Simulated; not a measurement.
# linear Ho chain, moments started antiparallel under tension and compression

Wanted: energy, moment and open channels of the linear Ho chain, moments started antiparallel from 12 % compression to 30 % stretch.

Main program and level: unnamed code; DFT PBE, plane waves, PAW; relaxation of a chain's period, in the first sound run; inputs show where later runs differ.

Most raw output is cut from this account.

In doubt: a part-filled 4f shell, where there is one, can sit in one of many states, so energies may not be the lowest and differences between runs may mislead; derivatives with an open 4f shell can jump between states (step 2), which bears on forces and vibrations.

### Step 1. The structure

The cell holds 2 atoms: 2 Ho. Its edges and angles: a = 7.500 Å, b = 7.500 Å, c = 7.296 Å, α = 90.0°, β = 90.0°, γ = 90.0°. Vacuum lies along a and b. The structure's axis is c.

### Step 2. Relaxing the period

Band widths follow the bond lengths, so the chain is relaxed first. The atoms and the third cell vector are free; the box across stays fixed as vacuum. Moments are seeded so that a magnetic state can form if it lies lower. A Fermi-Dirac smearing is set since the result may be a metal. The pressure printed is a third of the stress's trace over the whole box, vacuum included; only the stress along the axis is relaxed.

input.yaml

```yaml
crystal:
  lattice:
    - [7.5, 0.0, 0.0]
    - [0.0, 7.5, 0.0]
    - [0.0, 0.0, 7.296]
  atoms:
    - { symbol: Ho, position: [0.5, 0.5, 0.0], spin: 4.0 }
    - { symbol: Ho, position: [0.5, 0.5, 0.5], spin: -4.0 }
magnetization:
  spin_polarized: true
kpoints:
  mp_grid: { grid: [1, 1, 11] }
scf:
  occupations: { method: fermi_dirac, width: 0.05 }
hamiltonian:
  xc: pbe
relax:
  cell: { fix: [a, b, alpha, beta, gamma] }
  max_steps: 60
```

Launch:

```bash
$ dft run input.yaml --threads 4 --pin off --max-ram 8192MiB --backend cpu --events-out ev --progress --plain --runs-dir out
```

Run time: 27 s. Hardware: 4 threads of Arm Neoverse V2, shared host; peak memory 0.81 GiB.

Relaxation path:

```
step  energy less that of the first step (eV)  largest force component (eV/Å)  pressure (GPa)  volume (Å³)
   1                                   0.0000                          0.0000            0.05       410.40
   2                                  -0.0858                          0.0000            0.01       420.50
   3                                  -0.2216                          0.0000           -0.13       440.51
   4                                  -0.2965                          0.0000           -0.28       460.52
   5                                  -0.3217                          0.0000           -0.37       477.97
   6                                  -0.3232                          0.0000           -0.40       483.71
  7*                                  -0.3370                          0.0000           -0.37       483.71
   8                                  -0.3378                          0.0000           -0.38       488.19
   9                                  -0.3378                          0.0000           -0.39       490.37
 10*                                  -0.3386                          0.0000           -0.39       490.37
```

Relaxation steps marked * repeat the geometry before them on a plane-wave basis chosen anew for their cell, so energy and pressure can jump there.

The run keeps the 16 symmetry operations that it works with, so distortions that break them were not tested.

```csv
cell as run,before,after,change
c (Å),7.296,8.718,+19.5 %
```

The relaxed structure:

```cif
data_structure
_symmetry_space_group_name_H-M 'P 1'
_symmetry_Int_Tables_number 1
_cell_length_a 7.5000
_cell_length_b 7.5000
_cell_length_c 8.7177
_cell_angle_alpha 90.000
_cell_angle_beta 90.000
_cell_angle_gamma 90.000
_cell_volume 490.37
loop_
_atom_site_label
_atom_site_type_symbol
_atom_site_fract_x
_atom_site_fract_y
_atom_site_fract_z
_atom_site_occupancy
Ho1 Ho 0.50000 0.50000 0.00000 1
Ho2 Ho 0.50000 0.50000 0.50000 1
```

Numbers from this step:

```
energy at zero smearing    : -22634.9944 eV
absolute moment            : 6.184 μB
cell length along the wire : 8.718 Å
```

Site moment by atom:

| atom | site moment (μB) |
| --- | --- |
| Ho1 | 3.07 |
| Ho2 | -3.07 |

The cell's length comes to 8.718 Å with an absolute moment of 6.18 μB a cell. That is +19 % against the start, more than a small adjustment.

The cell grew by 19.5 % in its periodic edges.

### Step 3. At a set period, period over the relaxed period 0.88, k-mesh 1×1×11

This step: DFT PBE, plane waves, PAW; channels and complex bands of a perfect chain.

The period is set to 0.88 times the relaxed one: shorter bonds widen the bands.

The cell differs from the one that the last finished run ended in (c 8.718 → 7.672 Å).

input.yaml, the sections that differ from step 2:

```yaml
crystal:
  lattice:
    - [7.5, 0.0, 0.0]
    - [0.0, 7.5, 0.0]
    - [0.0, 0.0, 7.6715582364]
  atoms:
    - { symbol: Ho, position: [0.5, 0.5, 0.0], spin: 3.07 }
    - { symbol: Ho, position: [0.5, 0.5, 0.5], spin: -3.07 }
output:
  transmission:
    e_range: [-2, 2]
    de: 0.035
    kmesh: [1, 1]
    reduced_basis: true
    leads: [[0, 0]]
  stress: true
# magnetization, kpoints, scf, hamiltonian: as in step 2
# relax: removed
```

The job ended after 5.1 min (4 threads; peak memory 0.86 GiB; 19 min of CPU time).

Numbers from this step:

```
energy at zero smearing                                         : -22635.0336 eV
absolute moment                                                 : 6.346 μB
channels at the energy nearest the Fermi level, spin up         : 0
channels at the energy nearest the Fermi level, spin down       : 0
conductance of the lead as this run defines it                  : 0.01072 G₀
slowest decay in the lead at the energy nearest the Fermi level : 0.0507 Å⁻¹
```

Table of open channels of the lead by energy, zero at the Fermi level:

| energy (eV) | spin up | spin down |
| --- | --- | --- |
| -2.000 | 1 | 1 |
| -1.895 | 0 | 0 |
| -1.790 | 1 | 1 |
| -1.685 | 1 | 1 |
| -1.615 | 1 | 1 |
| -1.510 | 1 | 1 |
| -1.405 | 1 | 1 |
| -1.300 | 1 | 1 |
| -1.195 | 1 | 1 |
| -1.090 | 1 | 1 |
| -0.985 | 1 | 1 |
| -0.915 | 1 | 1 |
| -0.810 | 1 | 1 |
| -0.705 | 1 | 1 |
| -0.600 | 1 | 1 |
| -0.495 | 1 | 1 |
| -0.390 | 1 | 1 |
| -0.285 | 1 | 1 |
| -0.215 | 1 | 1 |
| -0.110 | 0 | 0 |
| -0.005 | 0 | 0 |
| 0.100 | 0 | 0 |
| 0.205 | 1 | 1 |
| 0.310 | 3 | 3 |
| 0.415 | 3 | 3 |
| 0.485 | 4 | 4 |
| 0.590 | 4 | 4 |
| 0.695 | 4 | 4 |
| 0.800 | 4 | 4 |
| 0.905 | 4 | 4 |
| 1.010 | 0 | 0 |
| 1.115 | 3 | 3 |
| 1.185 | 1 | 1 |
| 1.290 | 2 | 2 |
| 1.395 | 1 | 1 |
| 1.500 | 1 | 1 |
| 1.605 | 2 | 2 |
| 1.710 | 1 | 1 |
| 1.815 | 1 | 1 |
| 1.885 | 0 | 0 |

At the computed energy nearest the Fermi level there are 0 spin-up and 0 spin-down channels, and the thermal average gives 0.0107 G₀.

### Step 4. At a set period, period over the relaxed period 0.92, k-mesh 1×1×10

The period is set to 0.92 times the relaxed one: shorter bonds widen the bands.

The cell differs from the one that the last finished run ended in (c 7.672 → 8.020 Å).

input.yaml: that of step 3 with these lines changed.

```diff
@@ -4,3 +4,3 @@
     - [0.0, 7.5, 0.0]
-    - [0.0, 0.0, 7.6715582364]
+    - [0.0, 0.0, 8.0202654289]
   atoms:
@@ -11,3 +11,3 @@
 kpoints:
-  mp_grid: { grid: [1, 1, 11] }
+  mp_grid: { grid: [1, 1, 10] }
 scf:
```

The job ended after 4.5 min (4 threads; peak memory 0.86 GiB).

At the computed energy nearest the Fermi level there are 0 spin-up and 0 spin-down channels, and the thermal average gives 7.4e-4 G₀.

Between step 3 and this run (period over the relaxed period 0.92 and k-mesh 1×1×10) the value for the conductance of the lead as this run defines it moves from 0.0107 G₀ to 7.4e-4 G₀ (-93 %).

### Step 5. At a set period, period over the relaxed period 0.96, k-mesh 1×1×10

The period is set to 0.96 times the relaxed one: shorter bonds widen the bands.

The cell differs from the one that the last finished run ended in (c 8.020 → 8.369 Å).

input.yaml: that of step 4 with these lines changed.

```diff
@@ -4,3 +4,3 @@
     - [0.0, 7.5, 0.0]
-    - [0.0, 0.0, 8.0202654289]
+    - [0.0, 0.0, 8.3689726215]
   atoms:
```

Wall time 6.1 min (4 threads); peak memory 1.6 GiB; 22 min of CPU time.

At the computed energy nearest the Fermi level there are 0 spin-up and 0 spin-down channels, and the thermal average gives 0.00135 G₀.

For the conductance of the lead as this run defines it, step 4 gave 7.4e-4 G₀; this run, with period over the relaxed period 0.96, gives 0.00135 G₀ (+82 %).

### Step 6. At a set period, period over the relaxed period 1, k-mesh 1×1×10

The period is set to 1.0 times the relaxed one, as the point of reference.

input.yaml: that of step 5 with these lines changed.

```diff
@@ -4,3 +4,3 @@
     - [0.0, 7.5, 0.0]
-    - [0.0, 0.0, 8.3689726215]
+    - [0.0, 0.0, 8.7176798141]
   atoms:
```

Wall time 5.5 min (4 threads); peak memory 1.6 GiB; 20 min of CPU time.

At the computed energy nearest the Fermi level there are 0 spin-up and 0 spin-down channels, and the thermal average gives 0.00398 G₀.

Between step 4 and this run (period over the relaxed period 1) the value for the conductance of the lead as this run defines it moves from 7.4e-4 G₀ to 0.00398 G₀ (+435 %).

### Step 7. At a set period, period over the relaxed period 1.04, k-mesh 1×1×9

The period is set to 1.04 times the relaxed one: longer bonds narrow the bands.

The cell differs from the one that the last finished run ended in (c 8.718 → 9.066 Å).

input.yaml: that of step 6 with these lines changed.

```diff
@@ -4,3 +4,3 @@
     - [0.0, 7.5, 0.0]
-    - [0.0, 0.0, 8.7176798141]
+    - [0.0, 0.0, 9.0663870066]
   atoms:
@@ -11,3 +11,3 @@
 kpoints:
-  mp_grid: { grid: [1, 1, 10] }
+  mp_grid: { grid: [1, 1, 9] }
 scf:
```

The job ended after 4.8 min (4 threads; peak memory 1.6 GiB; 17 min of CPU time).

At the computed energy nearest the Fermi level there are 0 spin-up and 0 spin-down channels, and the thermal average gives 0.00620 G₀. The change of length costs 0.010 eV a cell and leaves an absolute moment of 6.13 μB a cell.

For the conductance of the lead as this run defines it, step 3 gave 0.0107 G₀; this run, with period over the relaxed period 1.04 and k-mesh 1×1×9, gives 0.00620 G₀ (-42 %).

### Step 8. At a set period, period over the relaxed period 1.08, k-mesh 1×1×9

The period is set to 1.08 times the relaxed one: longer bonds narrow the bands.

The cell differs from the one that the last finished run ended in (c 9.066 → 9.415 Å).

input.yaml: that of step 7 with these lines changed.

```diff
@@ -4,3 +4,3 @@
     - [0.0, 7.5, 0.0]
-    - [0.0, 0.0, 9.0663870066]
+    - [0.0, 0.0, 9.4150941992]
   atoms:
```

Wall time 4 min (4 threads); peak memory 0.9 GiB; 15 min of CPU time.

At the computed energy nearest the Fermi level there are 0 spin-up and 0 spin-down channels, and the thermal average gives 0.00664 G₀. The change of length costs 0.034 eV a cell and leaves an absolute moment of 6.12 μB a cell.

Between step 7 and this run (period over the relaxed period 1.08) the value for the conductance of the lead as this run defines it moves from 0.00620 G₀ to 0.00664 G₀ (+7 %).

### Step 9. The chain at a fixed length, period over the relaxed period 1.13, k-mesh 1×1×9

The period is set to 1.13 times the relaxed one: longer bonds narrow the bands.

The cell differs from the one that the last finished run ended in (c 9.415 → 9.851 Å).

input.yaml: that of step 8 with these lines changed.

```diff
@@ -4,3 +4,3 @@
     - [0.0, 7.5, 0.0]
-    - [0.0, 0.0, 9.4150941992]
+    - [0.0, 0.0, 9.8509781899]
   atoms:
```

Wall time 4.4 min (4 threads); peak memory 0.93 GiB; 16 min of CPU time.

Open channels of the lead against energy, zero at the Fermi level:

```
energy (eV)  spin up  spin down
      -2.00        1          1
      -1.90        1          1
      -1.79        0          0
      -1.69        1          1
      -1.58        1          1
      -1.48        1          1
      -1.37        1          1
      -1.23        1          1
      -1.12        1          1
      -1.02        1          1
      -0.92        0          0
      -0.81        0          0
      -0.70        0          0
      -0.60        0          0
      -0.49        0          0
      -0.39        0          0
      -0.28        0          0
      -0.18        0          0
      -0.07        0          0
      -0.01        0          0
       0.07        0          0
       0.17        1          1
       0.28        1          1
       0.38        1          1
       0.48        1          1
       0.59        2          2
       0.69        1          1
       0.80        0          0
       0.91        3          3
       1.01        0          0
       1.11        1          1
       1.22        4          4
       1.36        0          0
       1.47        0          0
       1.57        0          0
       1.68        0          0
       1.78        0          0
       1.89        2          2
       1.99        2          2
```

At the computed energy nearest the Fermi level there are 0 spin-up and 0 spin-down channels, and the thermal average gives 0.00513 G₀. The change of length costs 0.073 eV a cell and leaves an absolute moment of 6.11 μB a cell.

### Step 10. The chain at a fixed length, period over the relaxed period 1.2, k-mesh 1×1×8

The period is set to 1.2 times the relaxed one: longer bonds narrow the bands.

The cell differs from the one that the last finished run ended in (c 9.851 → 10.461 Å).

input.yaml: that of step 9 with these lines changed.

```diff
@@ -4,3 +4,3 @@
     - [0.0, 7.5, 0.0]
-    - [0.0, 0.0, 9.8509781899]
+    - [0.0, 0.0, 10.4612157769]
   atoms:
@@ -11,3 +11,3 @@
 kpoints:
-  mp_grid: { grid: [1, 1, 9] }
+  mp_grid: { grid: [1, 1, 8] }
 scf:
```

Elapsed: 4.1 min, on 4 threads; peak memory 1 GiB.

At the computed energy nearest the Fermi level there are 0 spin-up and 0 spin-down channels, and the thermal average gives 0.00236 G₀. The change of length costs 0.130 eV a cell and leaves an absolute moment of 6.10 μB a cell.

For the conductance of the lead as this run defines it, step 3 gave 0.0107 G₀; this run, with period over the relaxed period 1.2 and k-mesh 1×1×8, gives 0.00236 G₀ (-78 %).

### Step 11. The chain at a fixed length, period over the relaxed period 1.3, k-mesh 1×1×8

The period is set to 1.3 times the relaxed one: longer bonds narrow the bands.

The cell differs from the one that the last finished run ended in (c 10.461 → 11.333 Å).

input.yaml: that of step 10 with these lines changed.

```diff
@@ -4,3 +4,3 @@
     - [0.0, 7.5, 0.0]
-    - [0.0, 0.0, 10.4612157769]
+    - [0.0, 0.0, 11.3329837583]
   atoms:
```

Wall time 4.2 min (4 threads); peak memory 1.1 GiB; 16 min of CPU time.

At the computed energy nearest the Fermi level there are 0 spin-up and 0 spin-down channels, and the thermal average gives 4.7e-4 G₀. The change of length costs 0.199 eV a cell and leaves an absolute moment of 6.09 μB a cell.

### Step 12. Comparing the runs

Times are for 4 threads of Arm Neoverse V2, shared host. Results by setting:

```csv
no.,period over the relaxed period,conductance of the lead as this run defines it (G₀),absolute moment (μB),energy at zero smearing less the lowest (eV),time,memory (GiB)
1,0.88,0.01072,6.346,0.1744,5.1 min,0.86
2,0.92,7.44e-4,6.211,0.06645,4.5 min,0.86
3,0.96,0.001351,6.170,0.01557,6.1 min,1.6
4,1,0.003976,6.140,0,5.5 min,1.6
5,1.04,0.006204,6.125,0.009553,4.8 min,1.6
6,1.08,0.006636,6.116,0.03350,4 min,0.9
7,1.13,0.005126,6.107,0.07280,4.4 min,0.93
8,1.2,0.002365,6.096,0.1304,4.1 min,1.0
9,1.3,4.69e-4,6.088,0.1989,4.2 min,1.1
```

### Step 13. The same system on other settings

This step: DFT PBE, plane waves, PAW; channels and complex bands of a perfect chain; changed: output.transmission.temperature = 0, scf.max_iter = 50.

The input of the run at the relaxed period is made doubtful on purpose.

input.yaml: that of step 11 with these lines changed.

```diff
@@ -4,3 +4,3 @@
     - [0.0, 7.5, 0.0]
-    - [0.0, 0.0, 11.3329837583]
+    - [0.0, 0.0, 8.7176798141]
   atoms:
@@ -11,5 +11,6 @@
 kpoints:
-  mp_grid: { grid: [1, 1, 8] }
+  mp_grid: { grid: [1, 1, 10] }
 scf:
   occupations: { method: fermi_dirac, width: 0.05 }
+  max_iter: 50
 hamiltonian:
@@ -23,2 +24,3 @@
     leads: [[0, 0]]
+    temperature: 0
   stress: true
```

The job ended after 0.04 s (4 threads; peak memory 0.08 GiB).

The input was rejected at the start.

The program's message: “Error: invalid value for `output.transmission.temperature`: must be finite and ≥ 1.2; got 0 K”

The change that led to it: output.transmission.temperature = 0.

### Step 14. Results

```json
{
  "relaxed cell length": "8.718 Å",
  "conductance at period × 0.88": "0.0107 G₀",
  "conductance at period × 1.0": "0.00398 G₀",
  "conductance at period × 1.13": "0.00513 G₀",
  "conductance at period × 1.3": "4.7e-4 G₀",
  "absolute moment at period × 0.88": "6.35 μB",
  "absolute moment at period × 1.0": "6.14 μB",
  "absolute moment at period × 1.3": "6.09 μB"
}
```

What this shows: At the relaxed period it is a straight line with bonds of 4.36 Å, as the straight start enforces by symmetry. Transport is coherent and elastic here: the atoms are frozen, so scattering by vibrations plays no part. Spin-orbit coupling is left out, which matters for the bands of heavy atoms. The open f shell is treated without a Hubbard term, so its bands lie too near the Fermi level. No search over magnetic orders was made; another may lie lower. The box is narrow for bonds this long, so the chain feels its sideways images.

[Logs are printed without paths, hosts, clocks, repeated set-up lines and the standing remarks that a program may print on its own settings, such as how far it seeks lower states.]

[Hosts, paths, dates, database ids (printed as entryN), source tags and the programs' standing remarks are cut or masked in the printed files.]
